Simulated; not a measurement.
**Au chain started as a strip of triangles: period, moment and channels by functional**

Aim: how far do the period, the moment and the conductance of the Au chain started as a strip of triangles depend on the functional, the datasets and spin-orbit coupling, and at what cost?

Program: an electronic-structure code. Level of theory: DFT PBE, plane waves, PAW; relaxation of a chain's period, in the first sound run; inputs show where later runs differ. Results are calculated unless marked as measured.

## (1) Set-up

The cell holds 2 atoms: 2 Au. Cell: a = 9.000 Å, b = 7.500 Å, c = 2.662 Å, α = 90.0°, β = 90.0°, γ = 90.0°. Vacuum lies along a and b. The structure's axis is c.

## (2) Relaxing the period, level PBE, cutoff 420 eV

Band widths follow the bond lengths, so the chain is relaxed first. The atoms and the third cell vector are free; the box across stays fixed as vacuum. Moments are seeded so that a magnetic state can form if it lies lower. A Fermi-Dirac smearing is set since the result may be a metal. The pressure printed is a third of the stress's trace over the whole box, vacuum included; only the stress along the axis is relaxed.

input.yaml

```yaml
crystal:
  lattice:
    - [9.0, 0.0, 0.0]
    - [0.0, 7.5, 0.0]
    - [0.0, 0.0, 2.66152]
  atoms:
    - { symbol: Au, position: [0.373671111, 0.5, 0.0], spin: 0.5 }
    - { symbol: Au, position: [0.626328889, 0.5, 0.5], spin: 0.5 }
magnetization:
  spin_polarized: true
kpoints:
  mp_grid: { grid: [1, 1, 31] }
scf:
  occupations: { method: fermi_dirac, width: 0.05 }
hamiltonian:
  xc: pbe
relax:
  cell: { fix: [a, b, alpha, beta, gamma] }
  max_steps: 60
```

Launch:

```
> dft run input.yaml --threads 4 --pin off --max-ram 8192MiB --backend cpu --events-out ev --progress --plain --runs-dir out
```

Numbers of over 12 decimals in the logs are rounded to 6 here.

The log of the run:

```text
Engine: dft, x86_64-unknown-linux-gnu
Pseudopotentials: kind: paw
Pseudopotential: Au, paw, valence charge 19, recommended cutoff 420 eV (normal), Au.paw
Functional definition: PBE
  parameter kappa = 0.804
  parameter beta = 0.066725
  exchange = pbe_x(kappa = kappa, mu = beta*pi^2/3)
  correlation = pbe_c(beta = beta)
Crystal: 2 atoms, lattice volume = 179.653 Å³
Basis set: ecut = 420 eV, 3567 PW (Γ), exchange–correlation on 128×108×36 points (8 copies of the dense FFT grid, shifted against one another)
Bands: 24, of which v1, the nominal top of the filled ones, is band 19 counted from 1 (18 counted from 0)
Symmetry: 8 space group operations
Space group: Pmma (ITA 51), of the structure as read, at distance tolerance 5.6e-5 Å
Magnetic group: BNS 51.289 (UNI 387), of the structure as read, at distance tolerance 5.6e-5 Å
k-points: 16 of 31
Non-local potential: Au, projectors of the file, l = 0: 3, l = 1: 2, l = 2: 2, l = 3: 1
PAW form: soft (Blöchl's): semilocal exchange-correlation on the pseudo side does not see the compensation charge
PAW one-centre angular grid: Au, 590 points (default); XC on 64 Gauss nodes
Initial density: superposition of atomic densities (neutral atoms: chi_scale 0, normalization atom)
Starting moments: Σ|m| = 1 μB on 2 of 2 sites
Initial wavefunctions: pseudopotential atomic-orbital guess
Functional: x = pbe(κ = 0.804, μ = 0.219515), c = pbe(β = 0.066725)
SCF iter   1: F=—  HF=-26296.982004 eV  |F-HF|=—  |Δ(HF+E_count)|=         —  Δρ=2.31e-2 (↑2.31e-2 ↓9.82e-3)  dr2=1.27e0  dr2_m=2.41e-1  M=0.089 μB ∫|m|=0.121 μB  β_m=0.30  ethr=3.10e-3  ⟨swp⟩=5.9  Hψ=3599  notcnv=0
preconditioner: auto → LDOS  [metal: Δε(μ)=0.068 eV  Ē_g=7.286 eV  σ=0.050 eV  W_gap=0.31  n_scr=22 (ndim 8)  ℏωp=13.0 eV  f_vac=0.669  D(μ)=1.07/eV (n_scr^D=4)]
spin=Collinear: LDOS preconditioning applied to the charge; magnetization (m = ρ↑ − ρ↓) channel mixes plain (no charge-response kernel on spin).
SCF iter   2: F=—  HF=-26296.730903 eV  |F-HF|=—  |Δ(HF+E_count)|=   2.51e-1  Δρ=1.34e-2 (↑1.34e-2 ↓7.86e-3)  dr2=2.52e-1  dr2_m=1.33e-1  M=0.054 μB ∫|m|=0.079 μB  β_m=0.30  ethr=3.10e-3  ⟨swp⟩=3.0  Hψ=1494  notcnv=0  defer=15
SCF iter   3: F=—  HF=-26296.691232 eV  |F-HF|=—  |Δ(HF+E_count)|=   3.97e-2  Δρ=7.05e-3 (↑6.96e-3 ↓7.05e-3)  dr2=2.54e-2  dr2_m=7.00e-2  M=0.042 μB ∫|m|=0.058 μB  β_m=0.30  ethr=6.63e-4  ⟨swp⟩=2.0  Hψ=1220  notcnv=0  defer=15
SCF iter   4: F=—  HF=-26296.698474 eV  |F-HF|=—  |Δ(HF+E_count)|=   7.24e-3  Δρ=4.88e-3 (↑4.60e-3 ↓4.88e-3)  dr2=1.73e-3  dr2_m=3.65e-2  M=0.035 μB ∫|m|=0.045 μB  β_m=0.30  ethr=6.69e-5  ⟨swp⟩=2.2  Hψ=1288  notcnv=0  defer=15
SCF iter   5: F=—  HF=-26296.703925 eV  |F-HF|=—  |Δ(HF+E_count)|=   5.45e-3  Δρ=3.48e-3 (↑3.48e-3 ↓3.37e-3)  dr2=4.80e-4  dr2_m=1.93e-2  M=0.026 μB ∫|m|=0.035 μB  β_m=0.30  ethr=4.56e-6  ⟨swp⟩=2.0  Hψ=1250  notcnv=0  defer=15
SCF iter   6: F=—  HF=-26296.706504 eV  |F-HF|=—  |Δ(HF+E_count)|=   2.58e-3  Δρ=2.52e-3 (↑2.52e-3 ↓2.47e-3)  dr2=1.81e-4  dr2_m=1.02e-2  M=0.020 μB ∫|m|=0.027 μB  β_m=0.30  ethr=1.26e-6  ⟨swp⟩=2.1  Hψ=1053  notcnv=0  defer=15
SCF iter   7: F=—  HF=-26296.707916 eV  |F-HF|=—  |Δ(HF+E_count)|=   1.41e-3  Δρ=1.82e-3 (↑1.82e-3 ↓1.80e-3)  dr2=6.42e-6  dr2_m=5.39e-3  M=0.015 μB ∫|m|=0.021 μB  β_m=0.30  ethr=4.76e-7  ⟨swp⟩=2.0  Hψ=1225  notcnv=0  defer=15
Mixer restart at iter 7: flushing history
spin-set hold released at iteration 7 (site moments contracting): the magnetisation degrees of freedom join the quasi-Newton model from the next iteration; the mixer history was flushed
SCF iter   8: F=—  HF=-26296.708592 eV  |F-HF|=—  |Δ(HF+E_count)|=   6.76e-4  Δρ=1.32e-3 (↑1.32e-3 ↓1.32e-3)  dr2=3.42e-6  dr2_m=2.87e-3  M=0.011 μB ∫|m|=0.016 μB  β_m=0.65  ethr=1.69e-8  ⟨swp⟩=2.9  Hψ=1632  notcnv=0  defer=13
SCF iter   9: F=—  HF=-26296.709381 eV  |F-HF|=—  |Δ(HF+E_count)|=   7.89e-4  Δρ=3.93e-5 (↑3.93e-5 ↓3.34e-5)  dr2=1.47e-6  dr2_m=2.03e-6  M=0.001 μB ∫|m|=0.002 μB  β_m=0.75  ethr=8.99e-9  ⟨swp⟩=3.0  Hψ=1725  notcnv=0  defer=13
SCF iter  10: F=—  HF=-26296.709296 eV  |F-HF|=—  |Δ(HF+E_count)|=   8.48e-5  Δρ=2.04e-5 (↑1.38e-5 ↓2.04e-5)  dr2=1.61e-6  dr2_m=3.81e-7  M=0.001 μB ∫|m|=0.001 μB  β_m=0.72  ethr=3.86e-9  ⟨swp⟩=2.7  Hψ=1510  notcnv=0  defer=13
SCF iter  11: F=—  HF=-26296.709297 eV  |F-HF|=—  |Δ(HF+E_count)|=   1.62e-7  Δρ=1.18e-5 (↑1.18e-5 ↓8.66e-6)  dr2=2.23e-7  dr2_m=1.54e-7  M=0.000 μB ∫|m|=0.001 μB  β_m=0.78  ethr=3.86e-9  ⟨swp⟩=2.0  Hψ=1109  notcnv=0  defer=13
SCF iter  12: F=—  HF=-26296.709297 eV  |F-HF|=—  |Δ(HF+E_count)|=   2.97e-7  Δρ=4.52e-6 (↑4.52e-6 ↓3.26e-6)  dr2=2.13e-8  dr2_m=2.26e-8  M=0.000 μB ∫|m|=0.000 μB  β_m=0.86  ethr=2.63e-10  ⟨swp⟩=4.6  Hψ=2550  notcnv=0
SCF iter  13: F=—  HF=-26296.709297 eV  |F-HF|=—  |Δ(HF+E_count)|=   5.41e-8  Δρ=1.26e-6 (↑1.26e-6 ↓1.01e-6)  dr2=3.77e-9  dr2_m=1.33e-9  M=0.000 μB ∫|m|=0.000 μB  β_m=0.77  ethr=5.62e-11  ⟨swp⟩=4.0  Hψ=2464  notcnv=0
SCF iter  14: F=—  HF=-26296.709297 eV  |F-HF|=—  |Δ(HF+E_count)|=   3.27e-9  Δρ=2.59e-7 (↑2.15e-7 ↓2.59e-7)  dr2=6.60e-11  dr2_m=6.93e-11  M=0.000 μB ∫|m|=0.000 μB  β_m=0.80  ethr=9.93e-12  ⟨swp⟩=3.1  Hψ=1864  notcnv=0
SCF iter  15: F=-26296.709297 eV  HF=-26296.709297 eV  |F-HF|=0.00e0  |Δ(HF+E_count)|=  2.62e-10  Δρ=4.88e-8 (↑4.88e-8 ↓4.62e-8)  dr2=1.51e-12  dr2_m=3.27e-12  M=0.000 μB ∫|m|=0.000 μB  ethr=1.00e-12  ⟨swp⟩=2.1  Hψ=1469  notcnv=0
WARN: the starting moments were not kept: the SCF closed with an absolute magnetisation of 4.2e-6 μB, where they sum to 1 μB in size (2 sites). That is at most 0.1 of that sum. Measured as dr2_m measures the in/out step, that magnetisation stands 1.3e-12 eV from none, at or under the dr2_threshold of 1.0e-7 eV: it is no larger than a step whose dr2_m would equal this threshold. The system may hold no moment; this SCF [...]
SCF 1 converged in 15 iterations: F = -26296.709297 eV  dr2 = 1.51e-12
  greatest PAW one-centre occupation: 1.000 electrons in one spin orbital (limit 2), on the Au atom at site 1 (counted from 0), in its partial waves of l = 0
relax step   1: F+E_penalty+E_count = -26296.70929701 eV  Δ(F+E_penalty+E_count) = +0.000e0 eV  max|allowed force component| = 1.097e0 eV/Å  Δτ_max = 0.0000 Å  P = +0.980 GPa  Ω = 179.653 Å³  fix = [a, b, alpha, beta, gamma]  reactions: a +2.323, b -0.120 GPa  (15 SCF iters, dr2 threshold 1.00e-7 eV, accepted)
Crystal: 2 atoms, lattice volume = 179.879 Å³
Initial density: handed on by an earlier stage of this run
Starting moments: Σ|m| = 1 μB on 2 of 2 sites; this step starts from the density that it was given
[...]
SCF iter   3: F=—  HF=-26296.772501 eV  |F-HF|=—  |Δ(HF+E_count)|=   2.08e-4  Δρ=2.44e-4 (↑2.44e-4 ↓2.09e-4)  dr2=4.34e-5  dr2_m=6.10e-5  M=-0.001 μB ∫|m|=0.004 μB  β_m=0.55  ethr=1.20e-6  ⟨swp⟩=2.3  Hψ=1253  notcnv=0
SCF iter   4: F=—  HF=-26296.772547 eV  |F-HF|=—  |Δ(HF+E_count)|=   4.60e-5  Δρ=3.82e-5 (↑2.55e-5 ↓3.82e-5)  dr2=2.90e-6  dr2_m=1.25e-6  M=-0.001 μB ∫|m|=0.002 μB  β_m=0.58  ethr=1.14e-7  ⟨swp⟩=2.1  Hψ=1176  notcnv=0
SCF iter   5: F=—  HF=-26296.772548 eV  |F-HF|=—  |Δ(HF+E_count)|=   1.19e-6  Δρ=1.64e-5 (↑1.64e-5 ↓1.32e-5)  dr2=6.08e-7  dr2_m=2.52e-7  M=-0.000 μB ∫|m|=0.001 μB  β_m=0.61  ethr=7.64e-9  ⟨swp⟩=2.2  Hψ=1184  notcnv=0
iter 6 did not close the SCF: its close was put off for a magnetic moment that had not settled (scf_convergence_deferred on its scf_iter line)
SCF iter   6: F=-26296.772549 eV  HF=-26296.772549 eV  |F-HF|=1.02e-7  |Δ(HF+E_count)|=   4.60e-7  Δρ=6.06e-6 (↑5.26e-6 ↓6.06e-6)  dr2=2.40e-8  dr2_m=4.83e-8  M=-0.000 μB ∫|m|=0.000 μB  β_m=0.81  ethr=5.26e-10  ⟨swp⟩=4.4  Hψ=2566  notcnv=0
iter 7 did not close the SCF: its close was put off for a magnetic moment that had not settled (scf_convergence_deferred on its scf_iter line)
SCF iter   7: F=-26296.772549 eV  HF=-26296.772549 eV  |F-HF|=4.31e-9  |Δ(HF+E_count)|=   1.61e-7  Δρ=1.16e-6 (↑1.16e-6 ↓1.07e-6)  dr2=2.45e-10  dr2_m=1.99e-9  M=-0.000 μB ∫|m|=0.000 μB  β_m=0.90  ethr=6.33e-11  ⟨swp⟩=1.7  Hψ=2638  notcnv=0
SCF iter   8: F=-26296.772549 eV  HF=-26296.772549 eV  |F-HF|=6.55e-11  |Δ(HF+E_count)|=   7.13e-9  Δρ=1.66e-7 (↑1.41e-7 ↓1.66e-7)  dr2=2.34e-11  dr2_m=3.52e-11  M=-0.000 μB ∫|m|=0.000 μB  ethr=1.00e-12  ⟨swp⟩=1.0  Hψ=2627  notcnv=0
the starting moments were not kept: the SCF closed with an absolute magnetisation of 1.2e-5 μB, where they sum to 1 μB in size (2 sites). That is at most 0.1 of that sum. Measured as dr2_m measures the in/out step, that magnetisation stands 1.5e-11 eV from none, at or under the dr2_threshold of 2.0e-7 eV: it is no larger than a step whose dr2_m would equal this threshold.
SCF 3 converged in 8 iterations: F = -26296.772549 eV  dr2 = 2.34e-11
relax step   3: F+E_penalty+E_count = -26296.77254872 eV  Δ(F+E_penalty+E_count) = -2.716e-2 eV  max|allowed force component| = 1.561e-1 eV/Å  Δτ_max = 0.0369 Å  P = -0.211 GPa  Ω = 179.578 Å³  energy of the carried Pulay correction = +5.966e-6 eV  fix = [a, b, alpha, beta, gamma]  reactions: a -0.223, b -0.123 GPa  (8 SCF iters, dr2 threshold 2.00e-7 eV, accepted)
[...]
relax step   4: F+E_penalty+E_count = -26296.77477033 eV  Δ(F+E_penalty+E_count) = -2.222e-3 eV  max|allowed force component| = 9.051e-3 eV/Å  Δτ_max = 0.0110 Å  P = -0.012 GPa  Ω = 179.196 Å³  energy of the carried Pulay correction = +3.645e-5 eV  fix = [a, b, alpha, beta, gamma]  reactions: a +0.095, b -0.122 GPa  (8 SCF iters, dr2 threshold 2.00e-7 eV, accepted)
Initial wavefunctions: pseudopotential atomic-orbital guess (no wavefunctions were taken with the density)
iter 1 solved again at ethr=3.12e-7 eV; its pass at ethr=3.10e-3 eV (dr2=1.19e-4 eV) is discarded
SCF iter   1: F=—  HF=-26296.774726 eV  |F-HF|=—  |Δ(HF+E_count)|=         —  Δρ=2.05e-6 (↑2.05e-6 ↓2.04e-6)  dr2=5.25e-9  dr2_m=4.70e-12  M=-0.000 μB ∫|m|=0.000 μB  β_m=0.30  ethr=3.12e-7  ⟨swp⟩=3.3  Hψ=5748  notcnv=0
eigensolver tolerance schedule: the retry pair's looser diagonalisation over-reported the residual by 22563.66 of it (diagonalisation noise at an unbounded share of the residual, at the tolerance the schedule requests for it); recorded, not acted on — ethr = c·dr2/N_el stays at c = 1.0e-1
preconditioner: auto → LDOS  [metal: Δε(μ)=0.209 eV  Ē_g=7.631 eV  σ=0.050 eV  W_gap=0.49  n_scr=22 (ndim 8)  ℏωp=13.0 eV  f_vac=0.665  D(μ)=0.77/eV (n_scr^D=4)]
spin=Collinear: LDOS preconditioning applied to the charge; magnetization (m = ρ↑ − ρ↓) channel mixes plain (no charge-response kernel on spin).
SCF iter   2: F=—  HF=-26296.774729 eV  |F-HF|=—  |Δ(HF+E_count)|=   3.56e-6  Δρ=1.38e-6 (↑1.38e-6 ↓1.37e-6)  dr2=2.20e-9  dr2_m=3.09e-12  M=-0.000 μB ∫|m|=0.000 μB  β_m=0.54  ethr=1.38e-11  ⟨swp⟩=3.7  Hψ=1816  notcnv=0
SCF iter   3: F=—  HF=-26296.774729 eV  |F-HF|=—  |Δ(HF+E_count)|=   1.57e-9  Δρ=2.38e-7 (↑2.38e-7 ↓2.33e-7)  dr2=1.11e-10  dr2_m=6.85e-13  M=-0.000 μB ∫|m|=0.000 μB  β_m=0.51  ethr=5.80e-12  ⟨swp⟩=2.2  Hψ=1323  notcnv=0
SCF iter   4: F=-26296.774729 eV  HF=-26296.774729 eV  |F-HF|=1.46e-11  |Δ(HF+E_count)|=  8.37e-11  Δρ=8.98e-8 (↑8.95e-8 ↓8.98e-8)  dr2=1.85e-11  dr2_m=2.96e-13  M=-0.000 μB ∫|m|=0.000 μB  ethr=1.00e-12  ⟨swp⟩=6.0  Hψ=3415  notcnv=0
the starting moments were not kept: the SCF closed with an absolute magnetisation of 1.2e-6 μB, where they sum to 1 μB in size (2 sites). That is at most 0.1 of that sum. Measured as dr2_m measures the in/out step, that magnetisation stands 1.3e-13 eV from none, at or under the dr2_threshold of 2.0e-11 eV: it is no larger than a step whose dr2_m would equal this threshold.
SCF 5 converged in 4 iterations: F = -26296.774729 eV  dr2 = 1.85e-11
relax step   5: F+E_penalty+E_count = -26296.77472935 eV  Δ(F+E_penalty+E_count) = +4.098e-5 eV  max|allowed force component| = 9.039e-3 eV/Å  Δτ_max = 0.0000 Å  P = -0.012 GPa  Ω = 179.196 Å³  fix = [a, b, alpha, beta, gamma]  reactions: a +0.095, b -0.126 GPa  stress off target by 5.96e-3 GPa on what of the cell is left free  SCF on the basis re-selected at this cell (its energy is not comparable with the rows above)  (4 SCF iters)
basis re-selected at this cell: Δ(F+E_penalty+E_count) = +4.098e-5 eV, ΔP = -0.000 GPa vs the last step (what re-selecting the basis moved, of the pressure what is left beyond the Pulay correction that the steps carried, after the strain that the cell walked since its last selection, with what the two solves' SCF thresholds leave and, on support functions, any second-order correction that the steps lacked; it is no m [...]
SCF converged after 4 iterations
Magnetization: -0.0000 μB (19.0000 up, 19.0000 down)
Absolute magnetization: 0.0000 μB (∫|ρ↑−ρ↓|, with the PAW one-centre terms)
Spin contamination: 0.0000 ħ² per cell (⟨S²⟩ above its minimum at these occupations)
Per-site moments (μB) at R_I (Å): [(-1.0604069952192792e-7, 1.095086), (-1.0604069935861187e-7, 1.095086)]
Free energy (F): -26296.774729 eV
Harris-Foulkes:  -26296.774729 eV  (|F-HF|=1.46e-11)
Internal energy: -26296.768621 eV  (E = F + TS)
E sigma→0 (E₀):  -26296.771675 eV
Entropy (-TS):   -0.006108 eV (-3.054 meV/atom)
Fermi energy:    -0.722398 eV
--- Per-component energies (eV) ---
  E_band       = -1166.995441
  E_kinetic    = 1210.581493
  E_local      = -12344.079668  (includes V_loc(G=0)·N_el)
  E_nonlocal   = 149.204494
  E_hartree    = 5544.913987
  E_xc         = -453.263290
  E_vxc        = -546.270543  (∫ρ·V_xc dr)
  E_paw        = -19414.926568  (= ΣΔE_a)
  E_vpaw       = -726.262029  (= ΣTr[D̂ρ^β])
  E_aug_tail   = 0.002839  (compensation charges beyond the density's cutoff)
  E_ewald      = -989.201908
  E_smearing   = -0.006108  (= −TS)
  E_closure    = -0.000000  (closes the sum)
  Σ components = -26296.774729   (vs F -26296.774729, Δ=0.00e0)
--- Forces (eV/Å), atoms counted from 1 ---
  atom   1  Au     0.00903873     0.00000000    -0.00000000
  atom   2  Au    -0.00903873     0.00000000     0.00000000
  max |Σ_I F_I| component: 3.23e-27 eV/Å
--- Stress (GPa, compression-positive) ---
        0.094689       0.000000      -0.000000
        0.000000      -0.125952       0.000000
       -0.000000       0.000000      -0.005959
  P = ⅓ Tr σ = -0.0124 GPa (-0.124 kbar)
--- Relaxed structure (4 steps of the walk, 4 accepted, 1 SCFs on fresh bases) ---
  F+E_penalty+E_count = -26296.77472935 eV   max|allowed force component| = 9.039e-3 eV/Å   (the final SCF, on the basis selected at the relaxed cell)
  cell:  # Å, volume = 179.1958 Å³
    - [9.0, 0, 0]
    - [0, 7.5, 0]
    - [0, 0, 2.654753]
  atoms:
    - { symbol: Au, position: [0.366291, 0.5, 0] }
    - { symbol: Au, position: [0.633709, 0.5, 0.500000] }
```

Wall time 33 s (4 threads of Intel Xeon Platinum 8375C at 2.90GHz (Ice Lake), shared host); peak memory 0.55 GiB.

Step by step:

```tsv
step	energy less that of the first step (eV)	largest force component (eV/Å)	pressure (GPa)	volume (Å³)
1	0.0000	1.0966	0.98	179.65
2	-0.0361	0.5334	-0.63	179.88
3	-0.0633	0.1561	-0.21	179.58
4	-0.0655	0.0091	-0.01	179.20
5*	-0.0654	0.0090	-0.01	179.20
```

Relaxation steps marked * repeat the geometry before them on a plane-wave basis chosen anew for their cell, so energy and pressure can jump there.

The run keeps the 8 symmetry operations that it works with, so distortions that break them were not tested.

```tsv
cell as run	before	after	change
c (Å)	2.662	2.655	-0.3 %
```

The atoms that moved most (Å, along periodic axes as changes of fractional coordinates times the final cell, across vacuum about the mean position):

```tsv
atom	dx	dy	dz	length
Au1	-0.066	0.000	0.000	0.066
Au2	0.066	0.000	0.000	0.066
```

The relaxed structure:

```cif
data_structure
_symmetry_space_group_name_H-M 'P 1'
_symmetry_Int_Tables_number 1
_cell_length_a 9.0000
_cell_length_b 7.5000
_cell_length_c 2.6548
_cell_angle_alpha 90.000
_cell_angle_beta 90.000
_cell_angle_gamma 90.000
_cell_volume 179.20
loop_
_atom_site_label
_atom_site_type_symbol
_atom_site_fract_x
_atom_site_fract_y
_atom_site_fract_z
_atom_site_occupancy
Au1 Au 0.36629 0.50000 0.00000 1
Au2 Au 0.63371 0.50000 0.50000 1
```

Numbers from this step:

- energy at zero smearing: -26296.7717 eV
- cell length along the wire: 2.655 Å

The cell's length comes to 2.655 Å with no moment.

(Part 1 of 3 ends here.)

[Logs are printed without paths, hosts, clocks, repeated set-up lines and the standing remarks that a program may print on its own settings, such as how far it seeks lower states.]

[Hosts, paths, dates, database ids (printed as entryN), source tags and the programs' standing remarks are cut or masked in the printed files.]
